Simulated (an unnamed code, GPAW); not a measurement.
## A 5-layer slab of Mo(111): converging a work function

How do cutoff, mesh, smearing and the dipole layer change the work function of a 5-layer slab of Mo(111)?

Program: GPAW 26.7.0 and the unnamed code. Level of theory: unnamed-code plane waves; slab in vacuum with a dipole correction, relaxation, in the first sound run; inputs show where later runs differ. Results are calculated unless marked as measured.

### 1. Starting point

The cell holds 5 atoms: 5 Mo. Its edges and angles: a = 4.455 Å, b = 4.455 Å, c = 19.637 Å, α = 90.0°, β = 90.0°, γ = 60.0°. Vacuum lies along c.

As a file:

```cif
data_structure
_symmetry_space_group_name_H-M 'P 1'
_symmetry_Int_Tables_number 1
_cell_length_a 4.4548
_cell_length_b 4.4548
_cell_length_c 19.6373
_cell_angle_alpha 90.000
_cell_angle_beta 90.000
_cell_angle_gamma 60.000
_cell_volume 337.49
loop_
_atom_site_label
_atom_site_type_symbol
_atom_site_fract_x
_atom_site_fract_y
_atom_site_fract_z
_atom_site_occupancy
Mo1 Mo 0.66667 0.66667 0.40739 1
Mo2 Mo 0.00000 0.00000 0.45369 1
Mo3 Mo 0.33333 0.33333 0.50000 1
Mo4 Mo 0.66667 0.66667 0.54631 1
Mo5 Mo 0.00000 0.00000 0.59261 1
```

### 2. Relaxation

Forces are removed first; all later runs use this geometry. The lowest 2 atoms are held at bulk positions and keep their forces.

input.yaml

```yaml
crystal:
  lattice:
    - [4.4547727215, 0.0, 0.0]
    - [2.2273863607, 3.8579463449, 0.0]
    - [0.0, 0.0, 19.6373066959]
  atoms:
    - { symbol: Mo, position: [0.6666666667, 0.6666666667, 0.4073878421] }
    - { symbol: Mo, position: [0.0, 0.0, 0.4536939211] }
    - { symbol: Mo, position: [0.3333333333, 0.3333333333, 0.5] }
    - { symbol: Mo, position: [0.6666666667, 0.6666666667, 0.5463060789] }
    - { symbol: Mo, position: [0.0, 0.0, 0.5926121579] }
kpoints:
  mp_grid: { grid: [8, 8, 1] }
hamiltonian:
  xc: pbe
scf:
  occupations: { method: fermi_dirac, width: 0.1 }
efield:
  axis: 3
  dipole_correction: true
  ramp_width: 0.05
relax:
  f_tol: 0.02
  max_steps: 60
  constraints: [{ sites: [0, 1] }]
output:
  write_potential: true
  write_density: true
  volumetric_format: npy
```

On the command line:

```sh
> dft run input.yaml --threads 4 --pin off --max-ram 8192MiB --backend cpu --events-out ev --progress --plain --runs-dir out
```

Numbers of over 12 decimals in the logs are rounded to 6 here.

Log:

```text
Engine: dft, x86_64-unknown-linux-gnu
Pseudopotentials: kind: paw
Pseudopotential: Mo, paw, valence charge 14, recommended cutoff 420 eV (normal), Mo.paw
Functional definition: PBE
  parameter kappa = 0.804
  parameter beta = 0.066725
  exchange = pbe_x(kappa = kappa, mu = beta*pi^2/3)
  correlation = pbe_c(beta = beta)
Crystal: 5 atoms, lattice volume = 337.492 Å³
Basis set: ecut = 420 eV, 6647 PW (Γ), exchange–correlation on 60×60×270 points (8 copies of the dense FFT grid, shifted against one another)
Bands: 42, of which v1, the nominal top of the filled ones, is band 35 counted from 1 (34 counted from 0)
Symmetry: 6 space group operations
k-points: 10 of 64 (time reversal used)
Non-local potential: Mo, projectors of the file, l = 0: 3, l = 1: 2, l = 2: 2, l = 3: 1
PAW form: soft (Blöchl's): semilocal exchange-correlation on the pseudo side does not see the compensation charge
PAW one-centre angular grid: Mo, 590 points (default); XC on 64 Gauss nodes
Initial density: superposition of atomic densities (neutral atoms: chi_scale 0, normalization atom), corrected by the library's trained network
Initial wavefunctions: pseudopotential atomic-orbital guess
Functional: x = pbe(κ = 0.804, μ = 0.219515), c = pbe(β = 0.066725)
SCF iter   1: F=—  HF=-24772.921643 eV  |F-HF|=—  |Δ(HF+E_count)|=         —  Δρ=5.22e-3  dr2=1.48e-1  ethr=1.77e-3  p=0.000 e·Å  D=1.32e-13 V/Å  ΔV_dip=-0.00 eV  dr2_dipole=6.07e-12  V_vac-E_F(+/−)=3.65/3.65 eV  ⟨swp⟩=8.1  Hψ=1939  notcnv=0
efield: sawtooth ramp at fractional position 0.9750 (placed from the atoms, in the widest stretch of the axis that holds none; the zero of the levels goes with the place), width 0.0500; the density the first Hamiltonian is built on has a dipole p = 0.000 e·Å; the dipole correction subtracts the counter field D = 1.32e-13 V/Å, which shifts the + side's vacuum level by -0.00 eV against the − side's; the planar-averaged density in the ramp window peaks in size at 8.5e-6 e/Å³
preconditioner: auto → LDOS  [metal: Δε(μ)=0.128 eV  Ē_g=3.112 eV  σ=0.100 eV  W_gap=0.30  n_scr=66 (ndim 8)  ℏωp=11.1 eV  f_vac=0.635  D(μ)=5.72/eV (n_scr^D=40)  β→1.0]
SCF iter   2: F=—  HF=-24772.929900 eV  |F-HF|=—  |Δ(HF+E_count)|=   8.26e-3  Δρ=4.21e-3  dr2=1.26e-1  ethr=2.11e-4  p=-0.000 e·Å  D=-7.60e-7 V/Å  ΔV_dip=0.00 eV  dr2_dipole=6.46e-10  V_vac-E_F(+/−)=3.66/3.66 eV  ⟨swp⟩=2.0  Hψ=718  notcnv=0
SCF iter   3: F=—  HF=-24772.919619 eV  |F-HF|=—  |Δ(HF+E_count)|=   1.03e-2  Δρ=1.72e-3  dr2=2.15e-2  ethr=1.80e-4  p=-0.000 e·Å  D=-4.93e-7 V/Å  ΔV_dip=0.00 eV  dr2_dipole=1.75e-11  V_vac-E_F(+/−)=3.69/3.69 eV  ⟨swp⟩=2.0  Hψ=578  notcnv=0
SCF iter   4: F=—  HF=-24772.918141 eV  |F-HF|=—  |Δ(HF+E_count)|=   1.48e-3  Δρ=3.02e-4  dr2=1.07e-3  ethr=3.07e-5  p=-0.000 e·Å  D=-2.98e-7 V/Å  ΔV_dip=0.00 eV  dr2_dipole=6.47e-12  V_vac-E_F(+/−)=3.70/3.70 eV  ⟨swp⟩=2.0  Hψ=545  notcnv=0
SCF iter   5: F=—  HF=-24772.918537 eV  |F-HF|=—  |Δ(HF+E_count)|=   3.96e-4  Δρ=1.02e-4  dr2=1.11e-4  ethr=1.53e-6  p=-0.000 e·Å  D=-2.20e-7 V/Å  ΔV_dip=0.00 eV  dr2_dipole=4.87e-13  V_vac-E_F(+/−)=3.71/3.71 eV  ⟨swp⟩=2.4  Hψ=585  notcnv=0
SCF iter   6: F=—  HF=-24772.918546 eV  |F-HF|=—  |Δ(HF+E_count)|=   9.04e-6  Δρ=4.21e-5  dr2=2.55e-5  ethr=1.59e-7  p=-0.000 e·Å  D=-1.76e-7 V/Å  ΔV_dip=0.00 eV  dr2_dipole=6.03e-14  V_vac-E_F(+/−)=3.73/3.73 eV  ⟨swp⟩=2.2  Hψ=601  notcnv=0
SCF iter   7: F=-24772.918545 eV  HF=-24772.918545 eV  |F-HF|=5.81e-7  |Δ(HF+E_count)|=   1.29e-6  Δρ=1.43e-5  dr2=1.27e-6  ethr=1.43e-8  p=-0.000 e·Å  D=-9.88e-8 V/Å  ΔV_dip=0.00 eV  dr2_dipole=3.23e-12  V_vac-E_F(+/−)=3.73/3.73 eV  ⟨swp⟩=13.7  Hψ=4441  notcnv=0
SCF 1 converged in 7 iterations: F = -24772.918545 eV  dr2 = 1.27e-6
  Residual-converged pass: ⟨swp⟩=1.2  Hψ=466  notcnv=0  max |occ|·‖R‖ = 7.0e-9 eV (tolerance 1.0e-8 eV)  dr2=1.27e-6  dr2_onsite=1.27e-8  max |Δocc| = 3.0e-10
  greatest PAW one-centre occupation: 0.998 electrons in one spin orbital (limit 2), on the Mo atom at site 3 (counted from 0), in its partial waves of l = 0
relax step   1: F+E_penalty+E_count = -24772.91854517 eV  Δ(F+E_penalty+E_count) = +0.000e0 eV  max|allowed force component| = 2.564e0 eV/Å  Δτ_max = 0.0000 Å  (7 SCF iters, dr2 threshold 1.00e-5 eV, accepted)
Initial density: handed on by an earlier stage of this run
Initial wavefunctions: those handed on with the density
iter 1 solved again at ethr=1.78e-3 eV; its pass at ethr=3.10e-3 eV (dr2=1.25e0 eV) is discarded
SCF iter   1: F=—  HF=-24773.445289 eV  |F-HF|=—  |Δ(HF+E_count)|=         —  Δρ=1.17e-2  dr2=1.14e0  ethr=1.78e-3  p=-0.000 e·Å  D=-1.84e-7 V/Å  ΔV_dip=0.00 eV  dr2_dipole=1.02e-1  V_vac-E_F(+/−)=3.72/3.72 eV  ⟨swp⟩=1.1  Hψ=1525  notcnv=0
efield: sawtooth ramp at fractional position 0.9750 (handed on by an earlier solve), width 0.0500; the density the first Hamiltonian is built on has a dipole p = -0.000 e·Å; the dipole correction subtracts the counter field D = -1.84e-7 V/Å, which shifts the + side's vacuum level by +0.00 eV against the − side's; the planar-averaged density in the ramp window peaks in size at 3.1e-6 e/Å³
preconditioner: auto → LDOS  [metal: Δε(μ)=0.093 eV  Ē_g=3.286 eV  σ=0.100 eV  W_gap=0.23  n_scr=66 (ndim 8)  ℏωp=11.1 eV  f_vac=0.643  D(μ)=5.55/eV (n_scr^D=28)  β→1.0]
SCF iter   2: F=—  HF=-24773.472132 eV  |F-HF|=—  |Δ(HF+E_count)|=   2.68e-2  Δρ=1.09e-2  dr2=1.22e0  ethr=1.63e-3  p=-0.004 e·Å  D=-2.07e-3 V/Å  ΔV_dip=0.04 eV  dr2_dipole=2.08e-3  V_vac-E_F(+/−)=3.68/3.64 eV  ⟨swp⟩=2.8  Hψ=709  notcnv=0
SCF iter   3: F=—  HF=-24773.385637 eV  |F-HF|=—  |Δ(HF+E_count)|=   8.65e-2  Δρ=5.09e-3  dr2=2.19e-1  ethr=1.63e-3  p=-0.007 e·Å  D=-3.89e-3 V/Å  ΔV_dip=0.08 eV  dr2_dipole=6.09e-4  V_vac-E_F(+/−)=3.76/3.68 eV  ⟨swp⟩=2.0  Hψ=680  notcnv=0
SCF iter   4: F=—  HF=-24773.366382 eV  |F-HF|=—  |Δ(HF+E_count)|=   1.93e-2  Δρ=6.00e-4  dr2=2.72e-3  ethr=3.13e-4  p=-0.009 e·Å  D=-5.07e-3 V/Å  ΔV_dip=0.10 eV  dr2_dipole=8.81e-5  V_vac-E_F(+/−)=3.77/3.67 eV  ⟨swp⟩=2.1  Hψ=604  notcnv=0
SCF iter   5: F=—  HF=-24773.366317 eV  |F-HF|=—  |Δ(HF+E_count)|=   6.50e-5  Δρ=4.71e-4  dr2=1.67e-3  ethr=3.88e-6  p=-0.012 e·Å  D=-6.51e-3 V/Å  ΔV_dip=0.13 eV  dr2_dipole=1.33e-6  V_vac-E_F(+/−)=3.80/3.67 eV  ⟨swp⟩=3.0  Hψ=678  notcnv=0
SCF iter   6: F=—  HF=-24773.366275 eV  |F-HF|=—  |Δ(HF+E_count)|=   4.24e-5  Δρ=1.36e-4  dr2=1.70e-4  ethr=2.39e-6  p=-0.014 e·Å  D=-7.45e-3 V/Å  ΔV_dip=0.15 eV  dr2_dipole=4.67e-7  V_vac-E_F(+/−)=3.81/3.66 eV  ⟨swp⟩=2.2  Hψ=513  notcnv=0
[...]
SCF iter   2: F=—  HF=-24773.721411 eV  |F-HF|=—  |Δ(HF+E_count)|=   3.68e-2  Δρ=1.08e-2  dr2=1.25e0  ethr=3.10e-3  p=-0.007 e·Å  D=-3.49e-3 V/Å  ΔV_dip=0.07 eV  dr2_dipole=4.99e-2  V_vac-E_F(+/−)=3.64/3.57 eV  ⟨swp⟩=2.0  Hψ=665  notcnv=0
SCF iter   3: F=—  HF=-24773.670570 eV  |F-HF|=—  |Δ(HF+E_count)|=   5.08e-2  Δρ=8.57e-3  dr2=6.93e-1  ethr=1.79e-3  p=-0.009 e·Å  D=-4.67e-3 V/Å  ΔV_dip=0.09 eV  dr2_dipole=2.47e-2  V_vac-E_F(+/−)=3.73/3.64 eV  ⟨swp⟩=3.0  Hψ=666  notcnv=0
SCF iter   4: F=—  HF=-24773.605930 eV  |F-HF|=—  |Δ(HF+E_count)|=   6.46e-2  Δρ=2.19e-3  dr2=5.56e-2  ethr=9.90e-4  p=-0.009 e·Å  D=-4.75e-3 V/Å  ΔV_dip=0.09 eV  dr2_dipole=4.29e-3  V_vac-E_F(+/−)=3.73/3.64 eV  ⟨swp⟩=2.0  Hψ=645  notcnv=0
SCF iter   5: F=—  HF=-24773.599345 eV  |F-HF|=—  |Δ(HF+E_count)|=   6.59e-3  Δρ=7.93e-4  dr2=5.57e-3  ethr=7.95e-5  p=-0.010 e·Å  D=-5.22e-3 V/Å  ΔV_dip=0.10 eV  dr2_dipole=1.80e-4  V_vac-E_F(+/−)=3.73/3.63 eV  ⟨swp⟩=2.0  Hψ=536  notcnv=0
SCF iter   6: F=—  HF=-24773.599023 eV  |F-HF|=—  |Δ(HF+E_count)|=   3.22e-4  Δρ=2.24e-4  dr2=4.16e-4  ethr=7.96e-6  p=-0.010 e·Å  D=-5.59e-3 V/Å  ΔV_dip=0.11 eV  dr2_dipole=2.43e-5  V_vac-E_F(+/−)=3.73/3.62 eV  ⟨swp⟩=2.0  Hψ=558  notcnv=0
SCF iter   7: F=-24773.599026 eV  HF=-24773.599025 eV  |F-HF|=1.66e-6  |Δ(HF+E_count)|=   1.79e-6  Δρ=7.70e-5  dr2=2.33e-5  ethr=1.24e-7  p=-0.011 e·Å  D=-5.89e-3 V/Å  ΔV_dip=0.12 eV  dr2_dipole=1.81e-7  V_vac-E_F(+/−)=3.74/3.62 eV  ⟨swp⟩=12.5  Hψ=4583  notcnv=0
SCF 3 converged in 7 iterations: F = -24773.599026 eV  dr2 = 2.33e-5
  greatest PAW one-centre occupation: 0.999 electrons in one spin orbital (limit 2), on the Mo atom at site 4 (counted from 0), in its partial waves of l = 0
relax step   3: F+E_penalty+E_count = -24773.59902623 eV  Δ(F+E_penalty+E_count) = -2.328e-1 eV  max|allowed force component| = 2.214e-1 eV/Å  Δτ_max = 0.1951 Å  (7 SCF iters, dr2 threshold 8.65e-5 eV, accepted)
[...]
relax step   4: F+E_penalty+E_count = -24773.60510377 eV  Δ(F+E_penalty+E_count) = -6.078e-3 eV  max|allowed force component| = 2.887e-2 eV/Å  Δτ_max = 0.0500 Å  (7 SCF iters, dr2 threshold 3.06e-6 eV, accepted)
SCF iter   1: F=—  HF=-24773.604764 eV  |F-HF|=—  |Δ(HF+E_count)|=         —  Δρ=1.33e-4  dr2=5.95e-5  ethr=5.71e-7  p=-0.011 e·Å  D=-5.72e-3 V/Å  ΔV_dip=0.11 eV  dr2_dipole=1.51e-6  V_vac-E_F(+/−)=3.74/3.63 eV  ⟨swp⟩=2.0  Hψ=740  notcnv=0
efield: sawtooth ramp at fractional position 0.9750 (handed on by an earlier solve), width 0.0500; the density the first Hamiltonian is built on has a dipole p = -0.011 e·Å; the dipole correction subtracts the counter field D = -5.72e-3 V/Å, which shifts the + side's vacuum level by +0.11 eV against the − side's; the planar-averaged density in the ramp window peaks in size at 3.8e-6 e/Å³
preconditioner: auto → LDOS  [metal: Δε(μ)=0.131 eV  Ē_g=3.490 eV  σ=0.100 eV  W_gap=0.30  n_scr=66 (ndim 8)  ℏωp=11.1 eV  f_vac=0.650  D(μ)=5.18/eV (n_scr^D=28)  β→1.0]
SCF iter   2: F=—  HF=-24773.605155 eV  |F-HF|=—  |Δ(HF+E_count)|=   3.91e-4  Δρ=1.35e-4  dr2=1.54e-4  ethr=8.50e-8  p=-0.011 e·Å  D=-5.69e-3 V/Å  ΔV_dip=0.11 eV  dr2_dipole=2.27e-6  V_vac-E_F(+/−)=3.74/3.63 eV  ⟨swp⟩=4.0  Hψ=1035  notcnv=0
SCF iter   3: F=—  HF=-24773.605143 eV  |F-HF|=—  |Δ(HF+E_count)|=   1.18e-5  Δρ=5.92e-5  dr2=2.82e-5  ethr=8.50e-8  p=-0.011 e·Å  D=-5.67e-3 V/Å  ΔV_dip=0.11 eV  dr2_dipole=5.61e-9  V_vac-E_F(+/−)=3.74/3.63 eV  ⟨swp⟩=2.0  Hψ=615  notcnv=0
SCF iter   4: F=—  HF=-24773.605140 eV  |F-HF|=—  |Δ(HF+E_count)|=   2.36e-6  Δρ=1.22e-5  dr2=1.01e-6  ethr=4.03e-8  p=-0.011 e·Å  D=-5.66e-3 V/Å  ΔV_dip=0.11 eV  dr2_dipole=7.57e-10  V_vac-E_F(+/−)=3.74/3.63 eV  ⟨swp⟩=2.0  Hψ=520  notcnv=0
SCF iter   5: F=—  HF=-24773.605140 eV  |F-HF|=—  |Δ(HF+E_count)|=   2.11e-9  Δρ=4.02e-6  dr2=1.37e-7  ethr=1.45e-9  p=-0.011 e·Å  D=-5.65e-3 V/Å  ΔV_dip=0.11 eV  dr2_dipole=1.53e-8  V_vac-E_F(+/−)=3.74/3.63 eV  ⟨swp⟩=2.2  Hψ=661  notcnv=0
SCF iter   6: F=-24773.605140 eV  HF=-24773.605140 eV  |F-HF|=1.99e-8  |Δ(HF+E_count)|=   7.20e-9  Δρ=2.06e-6  dr2=3.49e-8  ethr=1.43e-10  p=-0.011 e·Å  D=-5.65e-3 V/Å  ΔV_dip=0.11 eV  dr2_dipole=2.16e-11  V_vac-E_F(+/−)=3.74/3.63 eV  ⟨swp⟩=11.0  Hψ=3280  notcnv=0
SCF 5 converged in 6 iterations: F = -24773.605140 eV  dr2 = 3.49e-8
relax step   5: F+E_penalty+E_count = -24773.60514039 eV  Δ(F+E_penalty+E_count) = -3.661e-5 eV  max|allowed force component| = 3.027e-3 eV/Å  Δτ_max = 0.0018 Å  (6 SCF iters, accepted)
NSCF: frozen V_eff on 10 k-points
the band table was solved once a step of the walk had ended and its energy, with any forces and stress, was formed, with the checks that follow a solve (1992 applications of the Hamiltonian). They found nothing against the state; the energy, forces and stress were not computed again (output.eigenvalues in the input reference)
WARN: The output density's exchange-correlation potential varies sharply where the density is thin. Do not read a vacuum level from v_tot or v_xc, or from such a field of the output density. On a cell that repeats whose density bears no net charge and no dipole along the vacuum's axis use v_es (v_loc + v_h of the components); under efield.dipole_correction with no amplitude use v_es + v_field, which holds any externa [...]
SCF converged after 6 iterations
Free energy (F): -24773.605140 eV
Harris-Foulkes:  -24773.605140 eV  (|F-HF|=1.99e-8)
Internal energy: -24773.425713 eV  (E = F + TS)
E sigma→0 (E₀):  -24773.515427 eV
Entropy (-TS):   -0.179427 eV (-35.885 meV/atom)
Fermi energy:    2.127768 eV
Dipole field:    D = -0.005645 V/Å  (p = -0.010529 e·Å, saw-weighted, corrected)
Work function:   Φ+ = 3.7422 eV   Φ− = 3.6313 eV
Levels:          The Fermi level and band energies are counted from a zero that moves with the ramp; work functions are not
--- Per-component energies (eV) ---
  E_band       = -1592.413205
  E_kinetic    = 2199.961259
  E_local      = -56557.909867  (includes V_loc(G=0)·N_el)
  E_nonlocal   = 722.402937
  E_hartree    = 26950.852274
  E_xc         = -910.270019
  E_vxc        = -1135.196553  (∫ρ·V_xc dr)
  E_paw        = -16008.780535  (= ΣΔE_a)
  E_vpaw       = -723.303805  (= ΣTr[D̂ρ^β])
  E_aug_tail   = 0.000223  (compensation charges beyond the density's cutoff)
  E_efield     = 0.000030  (sawtooth field / dipole correction)
  E_vefield    = -0.059973  (∫n·V_field dr)
  E_ewald      = 18830.317986
  E_smearing   = -0.179427  (= −TS)
  E_closure    = -0.000000  (closes the sum)
  Σ components = -24773.605140   (vs F -24773.605140, Δ=0.00e0)
--- Forces (eV/Å), atoms counted from 1 ---
  atom   1  Mo     0.00000000     0.00000000     1.56252153
  atom   2  Mo    -0.00000000     0.00000000    -1.56216725
  atom   3  Mo    -0.00000000    -0.00000000     0.00083663
  atom   4  Mo    -0.00000000     0.00000000     0.00187502
  atom   5  Mo    -0.00000000    -0.00000000    -0.00302748
  max |Σ_I F_I| component: 3.85e-5 eV/Å
--- Band table (eV; the first three rows and the last of 10) ---
  k-point 0: bands = [... 31 lower, 0.4876, 0.5527, 0.8699, 0.8699, 2.3797, 3.0467, 3.0467, 3.3239, ... 3 higher]
  k-point 1: bands = [... 31 lower, 0.4217, 0.9191, 1.0251, 1.1789, 2.4059, 2.8804, 2.9586, 3.2389, ... 3 higher]
  k-point 2: bands = [... 31 lower, 0.4398, 1.2733, 1.3449, 1.8958, 2.3695, 2.6937, 2.7948, 3.0539, ... 3 higher]
  k-point 9: bands = [... 31 lower, 0.8536, 1.1667, 1.3851, 1.8580, 2.1404, 2.4040, 2.6554, 2.8792, ... 3 higher]
--- Relaxed structure (5 steps of the walk, 5 accepted, 0 SCFs on fresh bases) ---
  F+E_penalty+E_count = -24773.60514039 eV   max|allowed force component| = 3.027e-3 eV/Å
  atoms:
    - { symbol: Mo, position: [0.666667, 0.666667, 0.407388] }
    - { symbol: Mo, position: [0.0, 0.0, 0.453694] }
    - { symbol: Mo, position: [0.333333, 0.333333, 0.492664] }
    - { symbol: Mo, position: [0.666667, 0.666667, 0.533201] }
    - { symbol: Mo, position: [-7.208968341927653e-18, -4.603353383440008e-19, 0.574372] }
```

Wall time 11 s (4 threads of Intel Xeon Platinum 8559C (Emerald Rapids), shared host); peak memory 0.72 GiB; 37 s of CPU time.

Relaxation path:

```
step  energy less that of the first step (eV)  largest force component (eV/Å)
   1                                   0.0000                          2.5644
   2                                  -0.4477                          1.1764
   3                                  -0.6805                          0.2214
   4                                  -0.6866                          0.0289
   5                                  -0.6866                          0.0030
```

The run keeps the 6 symmetry operations that it works with, so distortions that break them were not tested.

The atoms that moved most (Å):

```
atom     dx     dy      dz  length
 Mo5  0.000  0.000  -0.358   0.358
 Mo4  0.000  0.000  -0.257   0.257
 Mo3  0.000  0.000  -0.144   0.144
```

Final coordinates:

```cif
data_structure
_symmetry_space_group_name_H-M 'P 1'
_symmetry_Int_Tables_number 1
_cell_length_a 4.4548
_cell_length_b 4.4548
_cell_length_c 19.6373
_cell_angle_alpha 90.000
_cell_angle_beta 90.000
_cell_angle_gamma 60.000
_cell_volume 337.49
loop_
_atom_site_label
_atom_site_type_symbol
_atom_site_fract_x
_atom_site_fract_y
_atom_site_fract_z
_atom_site_occupancy
Mo1 Mo 0.66667 0.66667 0.40739 1
Mo2 Mo 0.00000 0.00000 0.45369 1
Mo3 Mo 0.33333 0.33333 0.49266 1
Mo4 Mo 0.66667 0.66667 0.53320 1
Mo5 Mo 0.00000 0.00000 0.57437 1
```

This step gave:

- free energy: -24773.6051 eV
- smearing term TS: 0.1794 eV
- gap by band count: 0.1305 eV
- symmetry operations: 6
- upper work function: 3.742 eV
- lower work function: 3.631 eV
- dipole along the normal: -0.01053 e·Å
- dipole field: -0.005645 V/Å
- vacuum level above: 5.870 eV
- vacuum level below: 5.759 eV

Electrostatic potential energy of an electron (with the applied field's), less the Fermi level, planar mean against z:

```
z (Å)  electrostatic potential energy of an electron (with the applied field's), less the Fermi level, planar mean (eV)
    0                                                                                                              3.69
    1                                                                                                              3.63
    2                                                                                                              3.63
    3                                                                                                              3.63
    4                                                                                                              3.63
    5                                                                                                              3.60
    6                                                                                                              3.37
    7                                                                                                              1.11
    8                                                                                                             -9.97
    9                                                                                                             -14.3
   10                                                                                                             -15.3
   11                                                                                                             -13.5
   12                                                                                                             -1.60
   13                                                                                                              3.25
   14                                                                                                              3.69
   15                                                                                                              3.74
   16                                                                                                              3.74
   17                                                                                                              3.74
   18                                                                                                              3.74
   19                                                                                                              3.74
```

Table of valence density, planar mean by z:

```
z (Å)  valence density, planar mean (e/Å³)
  4.0                               8.4e-5
  4.5                               2.6e-4
  5.0                               7.8e-4
  5.5                              0.00235
  6.0                              0.00719
  6.5                               0.0223
  7.0                               0.0810
  7.5                                0.403
  8.0                                0.794
  8.5                                0.883
  9.0                                0.995
  9.5                                 1.03
 10.0                                 1.04
 10.5                                0.983
 11.0                                0.945
 11.5                                0.687
 12.0                                0.215
 12.5                               0.0456
 13.0                               0.0141
 13.5                              0.00449
 14.0                              0.00144
 14.5                               4.7e-4
 15.0                               1.4e-4
 15.5                               4.7e-5
```

The relaxation lowered the energy of the cell by 0.687 eV.

(Continued in part 2 of 3.)

[Logs are printed without paths, hosts, clocks, repeated set-up lines and the standing remarks that a program may print on its own settings, such as how far it seeks lower states.]

[Hosts, paths, dates, database ids (printed as entryN), source tags and the programs' standing remarks are cut or masked in the printed files.]
